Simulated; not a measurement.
# Simulated STM of V monolayer on Os(0001), started ferromagnetic, part 3 of 5

Wanted: filled- and empty-state images of V monolayer on Os(0001), started ferromagnetic.

Plane-wave DFT, PBE, built-in PAW (the session's first sound run).

So far, work function, upper face (eV): step 2 (relaxation) 4.47.

### Step 3. Band densities for the images (continued)

Level of this step: plane-wave DFT, PBE, built-in PAW; Tersoff-Hamann images.

Band density in the ca plane at fractional y = 0.000, with atoms of Os and V within 0.2 Å of it.

Ten steps, logarithmic in the rise over the least value, from '0' (0.0 Å⁻³) to '9' (1.3 Å⁻³), each cell a mean:
```
55553101112344432111123589752110000000000000
45542112212344431122223466542110000000000000
33321123221222211233332334432110000000000000
22211133321111111244332233432210000000000000
33321123221222211233332334432110000000000000
45542112212344431122223467542110000000000000
55553101112344432111123589752110000000000000
55553001001344432111123689853110000000000000
55553111112344431112223578642110000000000000
44432122222233321233333345432110000000000000
22211123321112111244332234432210000000000000
22221123321122111244332234432210000000000000
44432122222233321223333345532110000000000000
55553111112344431111223578642110000000000000
55553001001344432111123689853110000000000000
```
Columns run along c (16.0 Å, from fractional 0.32 to 0.94 of the cell), rows up along a (5.5 Å). Atoms in or near the plane, at fractional coordinates: Os at (0.33, 0.00), Os at (0.33, 0.50), Os at (0.50, 0.00), Os at (0.50, 0.50), V at (0.67, 0.00), V at (0.67, 0.50).

By hand: a state at energy E under a flat barrier decays with κ = 0.512 √(barrier in eV) Å⁻¹. For the window at +0.2 V the mean barrier is 4.40 − (+0.10) = 4.30 eV, so κ = 1.06 Å⁻¹ for states at the zone centre; the fit gives 1.04 Å⁻¹. It is smaller, as where the barrier has not reached its full height so near the surface.

Over the biases and setpoints the corrugation runs from 0.0013 to 0.062 Å.

### Step 4. Another functional: hamiltonian.xc = "rpbe"

This step: plane-wave DFT, RPBE, built-in PAW; Tersoff-Hamann images, but for the change named below.

The geometry is kept and the functional is RPBE; other changes against the main runs: but for the change named below files.

Input file input.yaml:

```yaml
crystal:
  lattice:
    - [5.48, 0.0, 0.0]
    - [1.37, 2.3729096064, 0.0]
    - [0.0, 0.0, 25.65292]
  atoms:
    - { symbol: Os, position: [0.0, 0.0, 0.3313462951] }
    - { symbol: Os, position: [0.5, 0.0, 0.3313462951] }
    - { symbol: Os, position: [0.33333333, 0.66666667, 0.4156731475] }
    - { symbol: Os, position: [0.83333333, 0.66666667, 0.4156731475] }
    - { symbol: Os, position: [1.1e-09, -1.1e-09, 0.4994725745] }
    - { symbol: Os, position: [0.5000000011, -1.1e-09, 0.4994725745] }
    - { symbol: Os, position: [0.3333333351, 0.6666666649, 0.5860892046] }
    - { symbol: Os, position: [0.8333333351, 0.6666666649, 0.5860892046] }
    - { symbol: V, position: [-1.84e-08, 1.84e-08, 0.6687840008], spin: 3.0 }
    - { symbol: V, position: [0.4999999816, 1.84e-08, 0.6687840008], spin: 3.0 }
magnetization:
  spin_polarized: true
kpoints:
  mp_grid: { grid: [12, 24, 1] }
hamiltonian:
  xc: rpbe
scf:
  occupations: { method: fermi_dirac, width: 0.05 }
  convergence: { dr2_threshold: 1.0e-09 }
  n_extra_bands: 22
efield:
  axis: 3
  dipole_correction: true
  ramp_position: 0.97
  ramp_width: 0.06
output:
  band_densities: [{ e_range: [-0.7, 0] }, { e_range: [0, 0.7] }]
  write_potential: true
  write_density: true
  volumetric_format: npy
```

Launch:

```console
dft run input.yaml --threads 8 --pin off --max-ram 12288MiB --backend cpu --events-out ev --progress --plain --runs-dir out
```

Numbers of over 12 decimals in the logs are rounded to 6 here.

The program printed:

```text
[...]
Crystal: 10 atoms, lattice volume = 333.579 Å³
Basis set: ecut = 420 eV, 6495 PW (Γ)
Bands: 99, of which v1, the nominal top of the filled ones, is band 77 counted from 1 (76 counted from 0)
Symmetry: 4 space group operations
k-points: 85 of 288 (time reversal used)
[...]
Starting moments: Σ|m| = 6 μB on 2 of 10 sites
[...]
SCF iter   1: F=—  HF=-97015.244243 eV  |F-HF|=—  |Δ(HF+E_count)|=         —  Δρ=5.29e-2 (↑5.29e-2 ↓4.31e-2)  dr2=4.59e1  dr2_m=5.57e0  M=1.998 μB ∫|m|=2.666 μB  β_m=0.45  ethr=3.10e-3  p=0.000 e·Å  D=2.78e-7 V/Å  ΔV_dip=-0.00 eV  dr2_dipole=1.12e1  V_vac-E_F(+/−)=6.93/6.93 eV  ⟨swp⟩=8.5  Hψ=75758  notcnv=0  defer=180
[...]
SCF iter  17: F=-97010.968096 eV  HF=-97010.968096 eV  |F-HF|=7.28e-10  |Δ(HF+E_count)|=  3.78e-10  Δρ=1.20e-7 (↑1.05e-7 ↓1.20e-7)  dr2=4.84e-10  dr2_m=1.70e-11  M=2.449 μB ∫|m|=2.731 μB  ethr=1.00e-12  p=0.068 e·Å  D=3.70e-2 V/Å  ΔV_dip=-0.95 eV  dr2_dipole=2.38e-10  V_vac-E_F(+/−)=4.24/5.19 eV  ⟨swp⟩=11.1  Hψ=65081  notcnv=0
SCF 1 converged in 17 iterations: F = -97010.968096 eV  dr2 = 4.84e-10
[...]
Symmetry: 2 space group operations
[...]
SCF iter   4: F=—  HF=-97010.968096 eV  |F-HF|=—  |Δ(HF+E_count)|=   4.96e-8  Δρ=5.88e-7 (↑5.88e-7 ↓3.67e-7)  dr2=2.36e-8  dr2_m=2.00e-10  M=2.449 μB ∫|m|=2.731 μB  β_m=0.55  ethr=1.00e-12  p=0.068 e·Å  D=3.70e-2 V/Å  ΔV_dip=-0.95 eV  dr2_dipole=1.17e-8  V_vac-E_F(+/−)=4.24/5.19 eV  ⟨swp⟩=1.2  Hψ=48029  notcnv=0
[...]
SCF converged after 17 iterations
Magnetization: 2.4493 μB (78.2247 up, 75.7753 down)
Absolute magnetization: 2.7322 μB (∫|ρ↑−ρ↓|, with the PAW one-centre terms)
[...]
Per-site moments (μB) at R_I (Å): [(-0.014398, 1.105477), (-0.014398, 1.105477), (0.00820515, 1.100977), (0.00820515, 1.100977), (0.00181448, 1.100977), (0.00181448, 1.100977), (-0.043541, 1.091584), (-0.043541, 1.091584), (0.916932, 1.091584), (0.916932, 1.091584)]
Free energy (F): -97010.968096 eV
[...]
Internal energy: -97010.888846 eV  (E = F + TS)
E sigma→0 (E₀):  -97010.928471 eV
Entropy (-TS):   -0.079250 eV (-7.925 meV/atom)
Fermi energy:    7.444485 eV
Dipole field:    D = 0.036940 V/Å  (p = 0.068098 e·Å, saw-weighted, corrected)
Work function:   Φ+ = 4.2425 eV   Φ− = 5.1901 eV
[...]
--- Band table (eV; the first three rows and the last of 170) ---
  k-point 0 ↑: bands = [... 73 lower, 6.8823, 6.8954, 7.1020, 7.1020, 7.2122, 7.6908, 7.9463, 7.9463, ... 18 higher]
  k-point 1 ↑: bands = [... 73 lower, 6.8017, 6.8435, 7.0536, 7.1171, 7.2091, 7.4694, 7.9343, 7.9522, ... 18 higher]
  k-point 2 ↑: bands = [... 73 lower, 6.6462, 6.7450, 6.9156, 7.1269, 7.1603, 7.2431, 7.4312, 7.6764, ... 18 higher]
  k-point 84 ↓: bands = [... 73 lower, 7.4019, 7.5562, 7.5562, 7.7273, 7.7273, 8.1272, 8.1272, 8.8709, ... 18 higher]
--- Band densities, each state counted as filled ---
  window                                       electrons  max residual (eV)  cut levels
  e_range: [-0.7, 0]                 4.114583 + 3.680556             3.6e-6           0
  e_range: [0, 0.7]                  3.298611 + 4.305556             4.0e-4           0
```

Run time: 6.9 min. Hardware: 8 threads of Arm Neoverse N1, shared host; peak memory 5.6 GiB; 54 min of CPU time.

This step gave:

- energy at zero smearing: -97010.9285 eV
- total moment: 2.449 μB
- work function, upper face: 4.243 eV
- work function, lower face: 5.190 eV
- dipole along the normal: 0.06810 e·Å
- decay constant at -0.7 V: 1.093 Å⁻¹
- decay constant at +0.7 V: 1.013 Å⁻¹
- step between the vacuum levels: -0.9476 eV

Tip height over the top atom over a1 and a2. Constant current at the density 8.128e-04 e/Å^3, sample bias -0.7 V.

Values in Å, 12 rows by 16 columns, each cell a mean:
```
2.966 2.972 2.988 3.004 3.014 3.009 2.995 2.977 2.966 2.972 2.988 3.004 3.014 3.009 2.995 2.977
2.974 2.975 2.987 3.004 3.017 3.016 3.005 2.988 2.974 2.975 2.987 3.004 3.017 3.016 3.005 2.988
2.984 2.981 2.989 3.004 3.019 3.021 3.014 3.000 2.984 2.981 2.989 3.004 3.019 3.021 3.014 3.000
2.997 2.991 2.994 3.005 3.019 3.024 3.021 3.011 2.997 2.991 2.994 3.005 3.019 3.024 3.021 3.011
3.005 2.999 2.999 3.006 3.016 3.022 3.022 3.016 3.005 2.999 2.999 3.006 3.016 3.022 3.022 3.016
3.010 3.005 3.003 3.006 3.013 3.018 3.019 3.016 3.010 3.005 3.003 3.006 3.013 3.018 3.019 3.016
3.009 3.007 3.006 3.007 3.008 3.010 3.011 3.010 3.009 3.007 3.006 3.007 3.008 3.010 3.011 3.010
3.002 3.005 3.007 3.007 3.005 3.002 3.000 3.000 3.002 3.005 3.007 3.007 3.005 3.002 3.000 3.000
2.992 2.999 3.005 3.007 3.003 2.996 2.990 2.988 2.992 2.999 3.005 3.007 3.003 2.996 2.990 2.988
2.980 2.990 3.000 3.006 3.003 2.994 2.983 2.976 2.980 2.990 3.000 3.006 3.003 2.994 2.983 2.976
2.970 2.981 2.996 3.006 3.006 2.996 2.982 2.970 2.970 2.981 2.996 3.006 3.006 2.996 2.982 2.970
2.964 2.974 2.991 3.005 3.009 3.001 2.985 2.970 2.964 2.974 2.991 3.005 3.009 3.001 2.985 2.970
```
Columns: a1 from 0 to 0.95; rows upwards: a2 from 0 to 0.95.

Tip height over the top atom over a1 and a2. Constant current at the density 9.617e-04 e/Å^3, sample bias -0.7 V, tip polarisation 0.4 along the up spin.

Ten even steps from '_' (2.973 Å) to '@' (3.022 Å):
```
____::==**####++--..____::==**####++--..
____::==**%%%%**==::____::==**%%%%**==::
....::==**%%%%##++--....::==**%%%%##++--
::..::==**%%@@%%**==::..::==**%%@@%%**==
--::--==**%%@@@@##++--::--==**%%@@@@##++
==----==**%%@@@@%%**==----==**%%@@@@%%**
++====++**%%@@@@@@##++====++**%%@@@@@@##
**++==++**%%@@@@@@%%**++==++**%%@@@@@@%%
##++++++**##%%@@@@%%##++++++**##%%@@@@%%
##**++++**##%%%%%%%%##**++++**##%%%%%%%%
##**++++****##########**++++****########
****++++++**************++++++**********
++++++++++++++++++++++++++++++++++++++++
==++++++++++++========++++++++++++======
--==++++++++====------==++++++++====----
::--==++++++==--::::::--==++++++==--::::
..::==++**++==--::....::==++**++==--::..
__..--++****++--..____..--++****++--..__
__..--++****++==::____..--++****++==::__
____::==**##**==::______::==**##**==::__
```
Columns: a1 from 0 to 0.95; rows upwards: a2 from 0 to 0.95.

Tip height over the top atom over a1 and a2. Constant current at the density 1.335e-03 e/Å^3, sample bias +0.7 V.

Values in Å, 12 rows by 16 columns, each cell a mean:
```
2.984 2.987 2.994 3.002 3.006 3.004 2.998 2.990 2.984 2.987 2.994 3.002 3.006 3.004 2.998 2.990
2.988 2.988 2.994 3.002 3.007 3.007 3.002 2.995 2.988 2.988 2.994 3.002 3.007 3.007 3.002 2.995
2.993 2.991 2.995 3.002 3.007 3.009 3.006 3.000 2.993 2.991 2.995 3.002 3.007 3.009 3.006 3.000
2.999 2.996 2.998 3.002 3.008 3.010 3.008 3.005 2.999 2.996 2.998 3.002 3.008 3.010 3.008 3.005
3.003 3.000 3.001 3.003 3.007 3.009 3.009 3.007 3.003 3.000 3.001 3.003 3.007 3.009 3.009 3.007
3.005 3.003 3.003 3.004 3.006 3.007 3.008 3.007 3.005 3.003 3.003 3.004 3.006 3.007 3.008 3.007
3.004 3.005 3.004 3.004 3.005 3.004 3.004 3.004 3.004 3.005 3.004 3.004 3.005 3.004 3.004 3.004
3.001 3.003 3.005 3.005 3.003 3.002 3.000 3.000 3.001 3.003 3.005 3.005 3.003 3.002 3.000 3.000
2.997 3.000 3.004 3.005 3.002 2.999 2.996 2.995 2.997 3.000 3.004 3.005 3.002 2.999 2.996 2.995
2.991 2.996 3.001 3.004 3.003 2.998 2.992 2.989 2.991 2.996 3.001 3.004 3.003 2.998 2.992 2.989
2.986 2.991 2.999 3.003 3.004 2.999 2.992 2.986 2.986 2.991 2.999 3.003 3.004 2.999 2.992 2.986
2.983 2.988 2.996 3.002 3.005 3.001 2.993 2.986 2.983 2.988 2.996 3.002 3.005 3.001 2.993 2.986
```
Columns: a1 from 0 to 0.95; rows upwards: a2 from 0 to 0.95.

Tip height over the top atom over a1 and a2. Constant current at the density 9.903e-04 e/Å^3, sample bias +0.7 V, tip polarisation 0.4 along the up spin.

Ten even steps from '0' (2.988 Å) to '9' (3.006 Å):
```
00257886410025788641
11257887521125788752
21257898632125789863
32357898753235789875
53457899865345789986
65567899876556789987
76667899987666789998
77777899987777789998
87778899988777889998
88888888888888888888
88888888888888888888
78888877777888887777
77888876667788887666
67888876556788887655
56788875435678887543
35788875323578887532
23678875212367887521
12578875211257887521
01468875200146887520
01367876310136787631
```
Columns: a1 from 0 to 0.95; rows upwards: a2 from 0 to 0.95.

Site moment by atom:

| atom | site moment (μB) |
| --- | --- |
| Os1 | -0.014 |
| Os2 | -0.014 |
| Os3 | 0.008 |
| Os4 | 0.008 |
| Os5 | 0.002 |
| Os6 | 0.002 |
| Os7 | -0.044 |
| Os8 | -0.044 |
| V9 | 0.917 |
| V10 | 0.917 |

The work function comes to 4.24 eV, -0.16 eV from the first level.

(Continued in part 4 of 5.)

[Logs are printed without paths, hosts, clocks, repeated set-up lines and the standing remarks that a program may print on its own settings, such as how far it seeks lower states.]

[Hosts, paths, dates, database ids (printed as entryN), source tags and the programs' standing remarks are cut or masked in the printed files.]
